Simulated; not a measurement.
```
The W2CS2 MXene monolayer under a gate
1.0
     3.20188    0.00000    0.00000
    -1.60094    2.77291    0.00000
     0.00000    0.00000   41.38609
S W C
2 2 1
Direct
  0.33333 0.66667 0.43493
  0.66667 0.33333 0.56507
  0.66667 0.33333 0.47410
  0.33333 0.66667 0.52590
  0.00000 0.00000 0.50000
# method: plane-wave DFT, PBEsol-D3(BJ), built-in PAW (and 2 further levels or steps)
# program: unnamed code
# settings of one run: cutoff 420 eV, 42×42×1 k-mesh, Fermi-Dirac occupations, smearing width 0.05 eV, 1 layers, stack W2CS2 MXene monolayer, gates one, above, added electrons 0, PAW set soft 2, distance from the layer to a gate 4.5 Å
# cost: 12 runs, 9.4 min in all on 4 threads of Intel Xeon Platinum 8488C (Sapphire Rapids), shared host (the runs of this entry)
# notes: The program’s warnings: xc potential rough in thin density. The main runs have no spin polarisation; a magnetic state could lie lower and would change these results. Spin-orbit coupling is left out, which matters for the bands of elements this heavy. The MXene’s terminations sit over the metal atoms of its far layer; the site over carbon or nitrogen, which some compounds prefer, was not run.
# gap with uncharged gates: none
# gate voltage at 15×10¹³ holes per cm²: -9.90 V
# Fermi level shift at 15×10¹³ holes per cm²: -0.11 eV
# gate voltage at 15×10¹³ electrons per cm²: +9.26 V
# Fermi level shift at 15×10¹³ electrons per cm²: +0.07 eV
# total capacitance near 11.5×10¹³ holes per cm²: 2.40 µF/cm²
```

[Logs are printed without paths, hosts, clocks, repeated set-up lines and the standing remarks that a program may print on its own settings, such as how far it seeks lower states.]

[Hosts, paths, dates, database ids (printed as entryN), source tags and the programs' standing remarks are cut or masked in the printed files.]

[Maps of the electrostatic potential energy from the program leave out the sawtooth potential of an applied field or a dipole correction, so their vacuum need not be flat; planar profiles and work functions include it.]
